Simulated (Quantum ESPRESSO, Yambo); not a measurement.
# Quasiparticle gap of Te2Mo (2H monolayer) in Yambo, part 3 of 3

Wanted: ground state, empty states, screening and self-energy for Te2Mo (2H monolayer).

Quantum ESPRESSO 7.5 and Yambo 5.3.0; PBE and many-body steps on it, plane waves. Known limits of the many-body steps: not at the basis limit; no spin-orbit coupling.

So far. Step 3 (Bands along the symmetry lines): The gap is 1.070 eV, as in the run before at this level. Step 4 (Empty states on the mesh, 6×6×1 mesh, 279 bands): On this mesh the gap is 1.070 eV.

**6. Screening and self-energy, 6×6×1 mesh, 279 bands, screening to 136.1 eV**

G0W0 replaces the xc potential by the self-energy, built once from these orbitals. Only a window of levels is corrected, while the sums run over the empty bands that the input names.

This step: G0W0 on PBE, plane waves, norm-conserving pseudopotentials.

gw3.in

```
HF_and_locXC
gw0
dyson
ppa
em1d
rim_cut
rim_w
RandQpts= 3000000
RandGvec= 100 RL
CUTGeo= "slab z"
RandGvecW= 9 RL
EXXRLvcs= 88 Ry
VXCRLvcs= 352 Ry
Chimod= "HARTREE"
% BndsRnXp
 1 | 279 |
%
NGsBlkXp= 10 Ry
% LongDrXp
 1 | 1 | 0 |
%
% GbndRnge
 1 | 279 |
%
DysSolver= "n"
ExtendOut
PPAPntXp= 27.21138 eV
% QPkrange
 7 | 7 | 30 | 33 |
 1 | 1 | 30 | 33 |
%
```

Command:

```sh
> OMP_NUM_THREADS=1 mpirun -n 4 yambo -F gw3.in -J gw3 -C gw3 > gw3.log
```

What it wrote:

```text
 Yambo, version 5.3.0

 [02] CORE Variables Setup
 =========================

  [... cell, symmetries and grids as in the set-up ...]

  [02.05] Energies & Occupations
  ==============================

  [X] === General ===
  [X] Electronic Temperature                        :  0.000000  0.000000 [eV K]
  [X] Bosonic    Temperature                        :  0.000000  0.000000 [eV K]
  [X] Finite Temperature mode                       : no
  [X] El. density                                   :  0.33221E+24 [cm-3]
  [X] Fermi Level                                   :  2.609118 [eV]

  [X] === Gaps and Widths ===
  [X] Conduction Band Min                           :  1.069542 [eV]
  [X] Valence Band Max                              :  0.000000 [eV]
  [X] Filled Bands                                  :  31
  [X] Empty Bands                                   :   32  279
  [X] Direct Gap                                    :  1.069542 [eV]
  [X] Direct Gap localized at k                     :   7
  [X] Indirect Gap                                  :  1.069542 [eV]
  [X] Indirect Gap between kpts                     :   7   7
  [X] Last valence band width                       :  0.685569 [eV]
  [X] 1st conduction band width                     :  1.949223 [eV]

 [03] Transferred momenta grid and indexing
 ==========================================

 IBZ Q-points                                      :   7
 BZ  Q-points                                      :   36

 K/Q-points units:
 rlu = crystal or reduced units; cc = cartesian coordinates; iku = interal k-units

 Q [1]          [rlu]:  0.000000  0.000000  0.000000
 Q [2]          [rlu]:  0.27625E-18  0.16667       0.0000
 Q [3]          [rlu]:  0.55249E-18  0.33333       0.0000
 Q [4]          [rlu]: -0.82874E-18 -0.50000       0.0000
 Q [5]          [rlu]:  0.166667  0.166667  0.000000
 Q [6]          [rlu]:  0.166667  0.333333  0.000000
 Q [7]          [rlu]:  0.333333  0.333333  0.000000

 [04] Coloumb potential Random Integration (RIM)
 ===============================================

 Performing RIM of v_slab

  [04.01] RIM initialization
  ==========================

  * Diagonal components only detected *

  8 x (sBL volume)        :  0.043767 [a.u.]
  sBZ random points       :  3000000
  Points outside the sBZ  :  24001124
  RL volume               :  0.196952 [a.u.]
  Integrated volume       :  0.196943 [a.u.]

  [04.02] RIM integrals
  =====================

  Gamma point sphere radius             :  0.042199 [a.u.]
  Points outside the sphere             :  2398760
  [Int_sBZ(q=0) 1/q^2]*(Vol_sBZ)^(-1/3) =:  7.597352
                                 should be <:  7.795600

  Summary of Coulomb integrals for non-metallic bands |Q|[au] RIM/Bare

  Q [1] 0.100000E-4 0.974569 * Q [2] 0.179721 1.054565
  Q [5] 0.311285 1.038721 * Q [3] 0.359441 1.031570
  Q [6] 0.475496 1.019762 * Q [4] 0.539162 1.015358
  Q [7] 0.622570 1.011774
  Non-periodic chartesian directions : none
  Optical renormalization            :  32.12534 [au]
  Polarizability dimension           : length

 [05] Coloumb potential CutOffslab
 =================================

 Cut directionsZ
 Slab Cutoff:Z
 Symmetry test passed : yes

 [06] Dipoles
 ============

  [06.01] Setup: observables and procedures
  =========================================

  [WARNING] [x,Vnl] slows the Dipoles computation. To neglect it rename the ns.kb_pp file

 [07] Dynamic Dielectric Matrix (PPA)
 ====================================

 [WR./gw3//ndb.pp]---------------------------------------------------------------
  Brillouin Zone Q/K grids (IBZ/BZ)                :    7   36    7   36
  RL vectors                                       :  21041 [WF]
  Coulomb cutoff potential                         : slab z
  Electronic Temperature                           :  0.000000 [K]
  Bosonic    Temperature                           :  0.000000 [K]
  PPA    diel. fun.  energies                      : Perdew, Burke & Ernzerhof(X)+Perdew, Burke & Ernzerhof(C)
  wavefunctions                                    : Perdew, Burke & Ernzerhof(X)+Perdew, Burke & Ernzerhof(C)
  Global Gauge                                     : length
  X matrix size                                    :   699
  X band range                                     :    1  279
  X e/h energy range                               : -1.000000 -1.000000 [eV]
  X Time ordering                                  : R
  X Hxc Kernel                                     : HARTREE
  X Drude frequency                                :  0.000000  0.000000
  X poles                                          :  100.0000 [o/o]
  RL vectors in the sum                            :  21041
  [r,Vnl] included                                 : yes
  Field direction                                  :  0.707107E-5  0.707107E-5   0.00000
  BZ energy Double Grid                            : no
  BZ energy DbGd points                            : 0
  BZ Q point size factor                           : -1.000000
  X Optical Averaged directions                    : none

 [08] Local Exchange-Correlation + Non-Local Fock
 ================================================

 [VXC] Plane waves :  140345
 [EXS] Plane waves :  17489

 QP @ state[ 1 ] K range:  1  1
 QP @ state[ 1 ] b range:   30   33
 QP @ state[ 2 ] K range:   7   7
 QP @ state[ 2 ] b range:   30   33

 [xc] Functional : Perdew, Burke & Ernzerhof(X)+Perdew, Burke & Ernzerhof(C)
 [xc] LIBXC used to calculate xc functional
  PP Number of Atomic Species                      :  2
  NLCC RL compoments                               :  140345
  PP Number of Atomic Species                      :  2
  NLCC RL compoments                               :  140345

 [xc] E_xc :  -48.77650 [Ha]
      E_xc :  -97.55301 [Ry]

  Local XC kind (lXC) : Perdew, Burke & Ernzerhof(X)+Perdew, Burke & Ernzerhof(C)
  Non-Local XC kind (nlXC) : Hartree-Fock

  Corrections @ K [1] :  [eV]
 <30|nlXC|30> = -17.49130 -0.38812E-17 <30|lXC|30> = -16.55110  0.94408E-16
 <31|nlXC|31> = -15.90877 -0.12760E-17 <31|lXC|31> = -15.08019 -0.18882E-15
 <32|nlXC|32> = -10.92092 -0.26476E-17 <32|lXC|32> = -14.99641 -0.37763E-15
 <33|nlXC|33> = -10.92091 -0.85328E-18 <33|lXC|33> = -14.99641  0.47204E-16

  Corrections @ K [7] :  [eV]
 <30|nlXC|30> = -16.77326  0.13676E-16 <30|lXC|30> = -14.57351  0.94408E-16
 <31|nlXC|31> = -16.11370 -0.18860E-16 <31|lXC|31> = -15.90213 -0.14751E-17
 <32|nlXC|32> = -12.90984  0.10701E-17 <32|lXC|32> = -16.95358  0.000000
 <33|nlXC|33> = -10.88177  0.10160E-17 <33|lXC|33> = -15.05143 -0.23602E-16

  [08.01] Hartree-Fock occupations report
  =======================================

  [Hartree-Fock] === General ===
  [Hartree-Fock] Electronic Temperature             :  0.000000  0.000000 [eV K]
  [Hartree-Fock] Bosonic    Temperature             :  0.000000  0.000000 [eV K]
  [Hartree-Fock] Finite Temperature mode            : no
  [Hartree-Fock] El. density                        :  0.33221E+24 [cm-3]
  [Hartree-Fock] Fermi Level                        :  2.609118 [eV]

  [Hartree-Fock] === Gaps and Widths ===
  [Hartree-Fock] Conduction Band Min                :  1.302240 [eV]
  [Hartree-Fock] Valence Band Max                   : -0.211562 [eV]
  [Hartree-Fock] Filled Bands                       :  31
  [Hartree-Fock] Empty Bands                        :   32  279
  [Hartree-Fock] Direct Gap                         :  1.708775 [eV]
  [Hartree-Fock] Direct Gap localized at k          :   4
  [Hartree-Fock] Indirect Gap                       :  1.513802 [eV]
  [Hartree-Fock] Indirect Gap between kpts          :   7   5
  [Hartree-Fock] Last valence band width            :  1.064640 [eV]
  [Hartree-Fock] 1st conduction band width          :  5.792015 [eV]

 [09] Dyson equation: Newton solver
 ==================================

  [09.01] RIM-W interpolation
  ===========================

  [WARNING] RIM-W works only for 2D semiconductors with slab cutoff
  Found compatible q grid: 2D
  q_min[ 1 ]:  0.16667      0.15094E-11   0.0000     [rlu]
   0.166667  0.083333  0.000000 [iku]
  q_min[ 2 ]:  0.27625E-18  0.16667       0.0000     [rlu]
  -0.16216E-10  0.16667       0.0000     [iku]
  G-vectors :   9
  G-vectors loaded:   63
  Number of interpolated frequencies:  2

  Evaluating coefficients q = 0
  Evaluating coefficients q = 0

  [09.02] RIM-W integrals
  =======================

  8 x (sBL volume)        :  0.043767 [a.u.]
  sBZ random points       :  3000000
  Points outside the sBZ  :  24001124
  RL volume               :  0.196952 [a.u.]
  Integrated volume       :  0.196943 [a.u.]

  [09.03] RIM integrals
  =====================

  Comparison between head Wc = W - v averages: < Wc > [au] RIM-W/RIM

   < -Wc [Q = 1] > 0.426366E-1 0.832228E-4 * < -Wc [Q = 2] > 0.005465 0.005282
   < -Wc [Q = 3] > 0.977206E-3 0.958773E-3 * < -Wc [Q = 4] > 0.334128E-3 0.330771E-3
   < -Wc [Q = 5] > 0.001417 0.001384 * < -Wc [Q = 6] > 0.470158E-3 0.464993E-3
   < -Wc [Q = 7] > 0.226551E-3 0.225014E-3

  Comparison between head Wc = W - v averages: < Wc > [au] RIM-W/RIM

   < -Wc [G = 1,G`=0] > 0.426366E-1 0.832228E-4 * < -Wc [G = 2,G`=0] >-0.002483 0.000000
   < -Wc [G = 3,G`=0] >-0.002483 0.000000 * < -Wc [G = 4,G`=0] >-0.369688E-4  0.00000
   < -Wc [G = 5,G`=0] >-0.369688E-4  0.00000 * < -Wc [G = 6,G`=0] > 0.180246E-3  0.00000
   < -Wc [G = 7,G`=0] > 0.180246E-3  0.00000 * < -Wc [G = 8,G`=0] >-0.187519E-4  0.00000
   < -Wc [G = 9,G`=0] >-0.187519E-4  0.00000

 [10] G0W0 (W PPA)
 =================

 [  GW  ] Bands range     :    1  279
 [GW/PPA] G damping       :  0.100000 [eV]

 QP @ state[ 1 ] K range:  1  1
 QP @ state[ 1 ] b range:   30   33
 QP @ state[ 2 ] K range:   7   7
 QP @ state[ 2 ] b range:   30   33

  Sc/G bands                                       :    1  279
  Sc/G damping                                     :  0.100000 ev
  Sc bands terminator                              : no
  Sx RL components                                 :  17489

  QP @ state[ 1 ] K range                          :  1  1
  QP @ state[ 1 ] b range                          :   30   33
  QP @ state[ 2 ] K range                          :   7   7
  QP @ state[ 2 ] b range                          :   30   33
  GF energies kind                                 : Perdew, Burke & Ernzerhof(X)+Perdew, Burke & Ernzerhof(C)
  GF WF`s kind                                     : Perdew, Burke & Ernzerhof(X)+Perdew, Burke & Ernzerhof(C)
  Xs energies kind                                 : Perdew, Burke & Ernzerhof(X)+Perdew, Burke & Ernzerhof(C)
  Xs WF`s kind                                     : Perdew, Burke & Ernzerhof(X)+Perdew, Burke & Ernzerhof(C)

 [14] Game Over & Game summary
```

Numbers from this step:

```yaml
g0w0_gap_on_the_points_computed: 1.701 eV
starting_gap_on_the_mesh: 1.070 eV
k_of_the_valence_top: 0.3333, 0.3333, 0
k_of_the_conduction_bottom: 0.3333, 0.3333, 0
least_direct_g0w0_gap_on_the_computed_points: 1.701 eV
z_at_the_valence_top: 0.7193
z_at_the_conduction_bottom: 0.7126
```

The gap on the mesh goes from 1.07 eV to 1.70 eV, a correction of +0.63 eV.

Limits: finite bands, cutoff and mesh; no spin-orbit coupling. v1 is the top filled band, c1 the lowest empty one. Levels before and after the correction, in eV, zero at the valence-band top of each column:

|  | conduction bottom | valence top |
| --- | --- | --- |
| Kohn-Sham | 1.07 | 0.00 |
| G0W0 | 1.70 | 0.00 |

|  | level | energy (eV) |
| --- | --- | --- |
| Kohn-Sham | (0.333 0.333 0) v2 | -1.726 |
| Kohn-Sham | (0.333 0.333 0) v1 | 0.000 |
| Kohn-Sham | (0.333 0.333 0) c1 | 1.070 |
| Kohn-Sham | (0.333 0.333 0) c2 | 1.873 |
| G0W0 | (0.333 0.333 0) v2 | -2.094 |
| G0W0 | (0.333 0.333 0) v1 | 0.000 |
| G0W0 | (0.333 0.333 0) c1 | 1.701 |
| G0W0 | (0.333 0.333 0) c2 | 2.440 |

**7. Where the time went**

Times are wall times on the hardware named with each run, good to a factor of about two.

| step | time | memory (GiB) |
| --- | --- | --- |
| ground state | 98 s | 0.88 |
| bands along the symmetry lines | 22 s | 0.62 |
| empty states on the mesh | 3.1 min | 1.9 |

**8. Results**

```
PBE gap              : 1.07 eV, direct
G0W0 gap on the mesh : 1.70 eV
GW settings          : 6×6×1 mesh, 279 bands, screening to 136.1 eV, Godby-Needs plasmon pole
known limits         : not at the basis limit; no spin-orbit coupling
```

G0W0 moves the gap on the mesh from 1.07 eV to 1.70 eV (+0.63 eV), with Z of 0.72 and 0.71 at the edges. Only 2 of the mesh's irreducible points were corrected, so a valley elsewhere could overtake. The dearest step here is «screening and self-energy». Against experiment, by G0W0@PBE: the direct gap of 1.70 eV lies +0.35 eV from the measured 1.352 ± 0.003 eV (electronic, 4 K, encapsulated, 2019); the direct gap of 1.70 eV lies +0.53 eV from the measured 1.175 eV (exciton, 4 K, encapsulated, 2019); the gap of 1.70 eV lies −0.20 eV from the measured 1.9 eV (electronic, 9 K, on HOPG, 2023); the direct gap of 1.70 eV lies +0.60 eV from the measured 1.1 eV (exciton, 300 K, on SiO2/Si, 2016). An exciton line or allowed optical edge lies below the quasiparticle gap by the binding energy; a forbidden edge can push the onset above it. The computed sheet is free-standing; a substrate or cover screens it further and lowers both gap and binding, while the exciton line moves little. The calculation has static nuclei and no excitons; a measured gap holds zero-point and thermal motion, which mostly lowers it. With atoms this heavy the missing spin-orbit coupling can matter too. Bands and cutoff are finite, so the gap is not at the basis limit. The miss can reach some tenths of an eV and take either sign; the mesh is an error of its own. In the G0W0 run levels were corrected at 2 k points alone, so a gap called «on the mesh» is the least over those, and an edge elsewhere would be missed.

[Paths, hosts, dates, memory and timing lines, banners, echoed tables and standing remarks are left out of the program output.]

[Logs are printed without paths, hosts, clocks, repeated set-up lines and the standing remarks that a program may print on its own settings, such as how far it seeks lower states.]

[Runs of the session that timed out or met a known fault of the program may be left out.]

[Hosts, paths, dates, database ids (printed as entryN), source tags and the programs' standing remarks are cut or masked in the printed files.]
